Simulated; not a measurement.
## From PBEsol to G0W0: Te2Pt (1T monolayer)

How far does one-shot GW move the PBEsol gap of Te2Pt (1T monolayer)?

Program: an electronic-structure code. Level of theory: PBEsol, then G0W0 on it, plane waves, PAW. Results are calculated unless marked as measured.

Report form: the programs' logs are mostly left out.

In doubt: masses and optical values from hybrid runs of this build are listed as unsure (in some of the runs), which bears on the screening that GW takes from such a start.

### 1. The structure

The cell holds 3 atoms: 1 Pt and 2 Te. Its edges and angles: a = 4.020 Å, b = 4.020 Å, c = 32.800 Å, α = 90.0°, β = 90.0°, γ = 120.0°. Vacuum lies along c.

The start is a generated structure, not a measured one. At the settings of the band run the largest force is still 0.05 eV/Å. Spin-orbit coupling is left out unless a step names it. The Coulomb interaction is cut off across the vacuum.

The logs state that the PAW files were generated under PBE.

### 2. Relaxation

The structure is relaxed first.

This step: DFT, PBEsol-D3(BJ), plane waves, PAW; PAW set soft_1.

The input, input.yaml:

```yaml
crystal:
  lattice:
    - [4.02, 0.0, 0.0]
    - [-2.01, 3.4814221232, 0.0]
    - [0.0, 0.0, 32.8]
  atoms:
    - { symbol: Pt, position: [0.0, 0.0, 0.5] }
    - { symbol: Te, position: [0.3333333333, 0.6666666667, 0.5423780488] }
    - { symbol: Te, position: [0.6666666667, 0.3333333333, 0.4576219512] }
  periodic: [true, true, false]
kpoints:
  mp_grid: { grid: [6, 6, 1] }
hamiltonian:
  xc: pbesol
  dispersion: d3bj
  pseudopotentials: { kind: paw, paw: { folder: soft_1 }, xc_functional: pbe }
scf:
  occupations: { method: fermi_dirac, width: 0.02 }
relax:
  f_tol: 0.01
  max_steps: 100
  cell: {}
```

Launch:

```console
dft run input.yaml --threads 4 --pin off --max-ram 17510MiB --backend cpu --events-out ev --progress --plain --runs-dir out
```

It took 9.7 s on 4 threads of Arm Neoverse V1, shared host; peak memory 0.73 GiB; 35 s of CPU time.

Relaxation path:

```csv
step,energy less that of the first step (eV),largest force component (eV/Å),volume (Å³)
1,0.0000,0.4926,459.05
2,0.1823,1.8080,441.72
3,-0.0587,0.0749,443.16
4,-0.0613,0.0126,438.36
5,-0.0613,0.0003,438.68
6*,-0.0602,0.0000,438.68
```

Relaxation steps marked * repeat the geometry before them on a plane-wave basis chosen anew for their cell, so energy and pressure can jump there. Relaxation step 2 was tried and not accepted.

Forces are held to the 12 operations that the run works with; a distortion that breaks them can't arise in this run.

```csv
cell as run,before,after,change
a (Å),4.020,3.930,-2.2 %
b (Å),4.020,3.930,-2.2 %
```

The relaxed structure:

```
Pt Te
1.0
     3.92983    0.00000    0.00000
    -1.96491    3.40333    0.00000
     0.00000    0.00000   32.80000
Pt Te
1 2
Direct
  0.00000 0.00000 0.50000
  0.33333 0.66667 0.54247
  0.66667 0.33333 0.45753
```

### 3. The PBEsol band structure

Levels along a band path and on the mesh show where this functional puts the band edges.

This step: DFT, PBEsol, plane waves, PAW; PAW set soft_1.

The cell differs from the one that the last finished run ended in (c 32.800 → 28.800 Å).

The input, input.yaml:

```yaml
crystal:
  lattice:
    - [3.9298298494, 0.0, 0.0]
    - [-1.9649149247, 3.4033324822, 0.0]
    - [0.0, 0.0, 28.8]
  atoms:
    - { symbol: Pt, position: [0.0, 0.0, 0.5] }
    - { symbol: Te, position: [0.3333333333, 0.6666666667, 0.5483629656] }
    - { symbol: Te, position: [0.6666666667, 0.3333333333, 0.4516370344] }
  periodic: [true, true, false]
kpoints:
  mp_grid: { grid: [6, 6, 1] }
  band_path:
    path:
      - [0, 0, 0]
      - [0.5, 0, 0]
      - [0.3333333333333, 0.3333333333333, 0]
      - [0, 0, 0]
    npoints: 10
hamiltonian:
  xc: pbesol
  pseudopotentials: { kind: paw, paw: { folder: soft_1 }, xc_functional: pbe }
scf:
  occupations: { method: fermi_dirac, width: 0.02 }
  n_extra_bands: 5
output:
  eigenvalues: true
  forces: true
  stress: true
  write_density: true
  write_potential: true
  elf: true
  volumetric_format: npy
```

Elapsed: 3.9 s, on 4 threads; peak memory 0.68 GiB; 14 s of CPU time.

This step gave:

```
filled bands                    : 25
gap                             : 0.6119 eV
valence top at                  : Γ
conduction bottom at            : k = (0.233, 0.233, 0.000)
least direct gap                : 1.164 eV
cell height                     : 28.80 Å
thickness between outer atoms   : 2.786 Å
ionisation potential (top face) : 4.685 eV
electron affinity (top face)    : 4.074 eV
```

Over mesh and path the gap is 0.612 eV, from k = Γ to k = (0.233, 0.233, 0.000). The least direct gap found is 1.164 eV, at k = (0.200, 0.000, 0.000). On the 6×6×1 mesh alone the same run gives 0.913 eV, so that mesh misses an edge of PBEsol: 0.913 − 0.612 = +0.301 eV. The program's warnings for this run: xc potential rough in thin density.

Electronic bands along the path, in eV, zero at the top of the highest nominally filled band:

```csv
point,band 22,band 23,band 24,band 25,band 26,band 27,band 28,band 29
Γ,-2.12,-0.86,0.00,0.00,2.45,2.45,3.85,3.97
halfway,-2.94,-1.39,-0.77,-0.64,0.75,2.01,3.88,4.88
M,-3.12,-2.79,-2.18,-1.87,1.66,2.10,3.12,4.84
halfway,-3.21,-3.06,-1.78,-1.75,1.10,1.49,3.96,5.92
K,-3.36,-2.80,-1.81,-1.81,0.97,0.97,4.33,6.53
halfway,-3.07,-1.50,-1.49,-0.45,0.91,1.33,4.81,5.03
Γ,-2.12,-0.86,0.00,0.00,2.45,2.45,3.85,3.97
```

Valence density in the ca plane at fractional y = 0.000, with atoms of Pt within 0.2 Å of it. It is the smooth field of the valence electrons, not physical close to the nuclei.

Ten steps, logarithmic in the rise over the least value, from '0' (0 e/Å³) to '9' (11 e/Å³), each cell a mean:
```
00000000000000000001237999631100000000000000
00000000000000000001234676432100000000000000
00000000000000000011223343322110000000000000
00000000000000000112222222222211000000000000
00000000000000000122322212223221000000000000
00000000000000000112222222222211000000000000
00000000000000000012222333222210000000000000
00000000000000000011223555322110000000000000
00000000000000000001236888531100000000000000
00000000000000000001247999732100000000000000
```
Columns run along c (16.0 Å, from fractional 0.20 to 0.75 of the cell), rows up along a (3.9 Å). Atoms in or near the plane, at fractional coordinates: Pt at (0.50, 0.00).

Electrostatic potential energy in the ca plane at fractional y = 0.000, with atoms of Pt within 0.2 Å of it. With pseudopotentials it is smooth inside the atoms' cores, unlike the true potential.

Ten even steps from '0' (-41 eV) to '9' (0 eV), each cell a mean:
```
99999999999999999999971000179999999999999999
99999999999999999999985101589999999999999999
99999999999999999999888767888999999999999999
99999999999999999988788898887899999999999999
99999999999999999987778999877789999999999999
99999999999999999987778999877889999999999999
99999999999999999998888888888899999999999999
99999999999999999999987424789999999999999999
99999999999999999999982000289999999999999999
99999999999999999999970000079999999999999999
```
Columns run along c (16.0 Å, from fractional 0.20 to 0.75 of the cell; values clipped at the 3rd and 97th percentile), rows up along a (3.9 Å). Atoms in or near the plane, at fractional coordinates: Pt at (0.50, 0.00).

### 4. The quasiparticle correction

G0W0 replaces the xc potential by a self-energy built once from the orbitals of the start. Levels are corrected in the window of bands that the input names, at points of the mesh.

This step: G0W0 on PBEsol, plane waves, PAW; PAW set soft_1.

input.yaml, the sections that differ from step 3:

```yaml
kpoints:
  mp_grid: { grid: [6, 6, 1] }
scf:
  occupations: { method: fixed }
  convergence: { dr2_threshold: 1.0e-10 }
gw:
  n_empty_bands: 458
  ecut_chi: 65.0
  qp_bands: [v2, c2]
  qp_kpoints: band_edges
  screening: { model: contour_deformation }
# crystal, hamiltonian: as in step 3
# output: removed
```

It took 2.7 min on 4 threads; peak memory 3.1 GiB; 11 min of CPU time.

Numbers from this step:

* bands summed: 483
* plane waves in the screening matrix: 475
* q-points in the mesh: 36
* G0W0 gap over the corrected points: 1.450 eV
* k of the valence top: 0, 0, 0
* k of the conduction bottom: 0.1667, 0.1667, 0
* starting gap on the mesh: 0.9130 eV
* Z at the valence top: 0.7034
* Z at the conduction bottom: 0.7014
* least direct G0W0 gap over the corrected points: 1.844 eV

Over 6 of 7 irreducible mesh points the G0W0 gap is 1.450 eV, from k = Γ to k = (0.167, 0.167, 0.000). The PBEsol gap of this run on the mesh is 0.913 eV. The two states that bound the G0W0 gap lie that far apart at the start, so the correction of the gap is 1.450 − 0.913 = +0.537 eV.

Labels follow the order of the start: v1 is the top filled band, c1 the lowest empty one; levels that stay degenerate share a row, the window can cut a multiplet, doubted levels are not marked in this list, bands outside the window were not corrected, and the list may be a part of the corrected levels. Levels before and after the correction, in eV, zero at the valence-band top of each column:

```csv
,conduction bottom,valence top
Kohn-Sham,0.91,0.00
G0W0,1.45,0.00
```

```csv
,level,occupation,energy (eV)
Kohn-Sham,Γ v2-v1,2,0.000
Kohn-Sham,Γ c1-c2,0,2.446
Kohn-Sham,(0.167 0.167 0) v2,2,-1.486
Kohn-Sham,(0.167 0.167 0) v1,2,-0.452
Kohn-Sham,(0.167 0.167 0) c1,0,0.913
Kohn-Sham,(0.167 0.167 0) c2,0,1.335
G0W0,Γ v2-v1,2,0.000
G0W0,Γ c1-c2,0,3.060
G0W0,(0.167 0.167 0) v2,2,-1.519
G0W0,(0.167 0.167 0) v1,2,-0.542
G0W0,(0.167 0.167 0) c1,0,1.450
G0W0,(0.167 0.167 0) c2,0,1.914
```

The parts of the quasiparticle energy for the two states that bound the G0W0 gap, in eV on the run's own scale (QP = start + Σx + Σc − Vxc, with Σc at the quasiparticle energy):

```csv
edge,k,band,start,Σx,Σc,Vxc,Z,QP
valence top,Γ,24,−4.686,−16.227,0.709,−15.426,0.703,−4.778
conduction bottom,"(0.167, 0.167, 0.000)",26,−3.772,−13.597,−2.707,−16.749,0.701,−3.327
```

### 5. Spin-orbit coupling in PBEsol

This run has two-component orbitals with spin-orbit coupling.

This step: DFT, PBEsol with spin-orbit coupling, plane waves, PAW; PAW set soft_1.

The input, input.yaml:

```yaml
crystal:
  lattice:
    - [3.9298298494, 0.0, 0.0]
    - [-1.9649149247, 3.4033324822, 0.0]
    - [0.0, 0.0, 28.8]
  atoms:
    - { symbol: Pt, position: [0.0, 0.0, 0.5] }
    - { symbol: Te, position: [0.3333333333, 0.6666666667, 0.5483629656] }
    - { symbol: Te, position: [0.6666666667, 0.3333333333, 0.4516370344] }
  periodic: [true, true, false]
kpoints:
  mp_grid: { grid: [6, 6, 1] }
  band_path:
    path:
      - [0.0, 0.0, 0.0]
      - [0.5, 0.0, 0.0]
      - [0.3333333333, 0.3333333333, 0.0]
      - [0.2333333333, 0.2333333333, 0.0]
      - [0.2, 0.0, 0.0]
    npoints: 1
hamiltonian:
  xc: pbesol
  pseudopotentials: { kind: paw_fr, paw: { folder: soft_1 }, xc_functional: pbe }
scf:
  occupations: { method: fermi_dirac, width: 0.02 }
  n_extra_bands: 10
magnetization:
  noncollinear: true
  spin_orbit: true
output:
  eigenvalues: true
  forces: true
  stress: true
  write_density: true
  write_potential: true
  elf: true
  volumetric_format: npy
```

The job ended after 18 s (4 threads; peak memory 1.5 GiB; 67 s of CPU time).

Numbers from this step:

```yaml
gap: 0.2093 eV
valence_top_at: Γ
conduction_bottom_at: k = (0.233, 0.233, 0.000)
least_direct_gap: 0.9045 eV
cell_height: 28.80 Å
thickness_between_outer_atoms: 2.786 Å
ionisation_potential_top_face: 4.274 eV
electron_affinity_top_face: 4.064 eV
```

Over mesh and listed points the gap is 0.209 eV, from k = Γ to k = (0.233, 0.233, 0.000). The least direct gap found is 0.904 eV, at k = (0.200, 0.000, 0.000). PBEsol+SOC against PBEsol: 0.209 − 0.612 = −0.403 eV, with the same mesh, set of files (read in its fully relativistic form for the spin-orbit run) and cutoff, and both edges at the same k points. The spin-orbit run sees mesh and listed points alone, so its gap is an upper bound: the coupling can move an edge off these points, and the change over the zone, its sign included where it is small, is not known.

### 6. Side by side

Each gap is the least one over the points named; times are wall times on shared hosts, not benchmarks. A G0W0 time includes the run's own self-consistent start. Runs with listed points see these and the mesh alone, so an edge that moves elsewhere is missed. Rows marked * are further runs, not shown as steps, whose inputs differ from the G0W0 step on the same start in the columns given; solver thresholds can differ too.

```csv
level,mesh,"files, cutoff","bands summed, screening",points,gap (eV),valence top,conduction bottom,least direct gap (eV),time
PBEsol,6×6×1,"soft_1 PAW, 420 eV",-,mesh and path,0.612,Γ,"(0.233, 0.233, 0.000)",1.164,3.9 s
PBEsol+SOC,6×6×1,"soft_1 PAW, 420 eV",-,mesh and listed points,0.209,Γ,"(0.233, 0.233, 0.000)",0.904,18 s
G0W0@PBEsol*,6×6×1,"soft_1 PAW, 420 eV","213, 36 eV",6 of 7 irreducible mesh points,1.328,Γ,"(0.167, 0.167, 0.000)",1.755,41 s
G0W0@PBEsol,6×6×1,"soft_1 PAW, 420 eV","483, 65 eV",6 of 7 irreducible mesh points,1.450,Γ,"(0.167, 0.167, 0.000)",1.844,2.7 min
```

### 7. Summary of results

```yaml
pbesol_gap_over_mesh_and_path: 0.612 eV, from k = Γ to k = (0.233, 0.233, 0.000)
g0w0_pbesol_gap_over_6_of_7_irreducible_mesh_points: 1.450 eV, from k = Γ to k = (0.167, 0.167, 0.000)
pbesol_soc_gap_over_mesh_and_listed_points: 0.209 eV
gw_settings: 6×6×1 mesh, 458 empty bands, screening to 65 eV, PAW set soft_1 files
known_limits: finite bands, screening cutoff and k mesh; no spin-orbit coupling in G0W0; no spin polarisation; screening cutoff under 40 eV in some runs
```

Over 6 of 7 irreducible mesh points the G0W0 gap is 1.450 eV, from k = Γ to k = (0.167, 0.167, 0.000). The PBEsol gap of this run on the mesh is 0.913 eV. The two states that bound the G0W0 gap lie that far apart at the start, so the correction of the gap is 1.450 − 0.913 = +0.537 eV. The valence state moves by −4.778 − (−4.686) = −0.092 eV and the conduction state by −3.327 − (−3.772) = +0.445 eV, on the run's own scale; with 213 bands the edge states move by +0.254 and +0.669 eV, so the split between the edges depends on the bands and cutoff. Over mesh and path, PBEsol puts the conduction bottom at k = (0.233, 0.233, 0.000), where no G0W0 correction was computed. The G0W0 gap over the whole zone is therefore not known from this run; at its settings it can only be equal to or under the 1.450 eV found, and no correction is carried over from another point. For the start itself the gap is 0.612 eV over mesh and path and 0.913 eV on the mesh of the G0W0 run. From 213 bands and 36 eV to 483 bands and 65 eV the gap moves by 1.450 − 1.328 = +0.122 eV; bands and screening cutoff rise together, so their parts are not told apart. Two runs can't test a law of convergence, so the limit is not known. G0W0 on other starts in this series, not shown as steps and not all at these settings: 1.705 eV on HSE06 (6×6×1, soft_1 PAW, 238 bands, 39 eV). PBEsol+SOC against PBEsol: 0.209 − 0.612 = −0.403 eV, with the same mesh, set of files (read in its fully relativistic form for the spin-orbit run) and cutoff, and both edges at the same k points. The spin-orbit run sees mesh and listed points alone, so its gap is an upper bound: the coupling can move an edge off these points, and the change over the zone, its sign included where it is small, is not known. What spin-orbit coupling does to the G0W0 levels was not computed, so no sum with the G0W0 gap is formed. The G0W0 runs are scalar-relativistic. The runs have no spin polarisation, and the cell holds Pt; whether a magnetic state lies lower is not shown here. Where d states form a band edge, one-shot GW is known to depend on its start; the orbital character of the edges was not analysed here. No pair of G0W0 runs that differ in the mesh alone is shown (6×6×1 is a supercell whose nearest images lie 24 Å apart), so the error from the mesh is not known here. G0W0 is shown with one set of atomic data (soft_1 PAW), so the error from the files is not known here. A screening cutoff under 40 eV is crude: G0W0@PBEsol with 213 bands at 36 eV.

[Paths, hosts, dates, memory and timing lines, banners, echoed tables and standing remarks are left out of the program output.]

[Logs are printed without paths, hosts, clocks, repeated set-up lines and the standing remarks that a program may print on its own settings, such as how far it seeks lower states.]

[Runs of the session that timed out or met a known fault of the program may be left out.]

[Cells called generated may have been cut or substituted from an entry of the Crystallography Open Database or the Materials Project.]

[Hosts, paths, dates, database ids (printed as entryN), source tags and the programs' standing remarks are cut or masked in the printed files.]
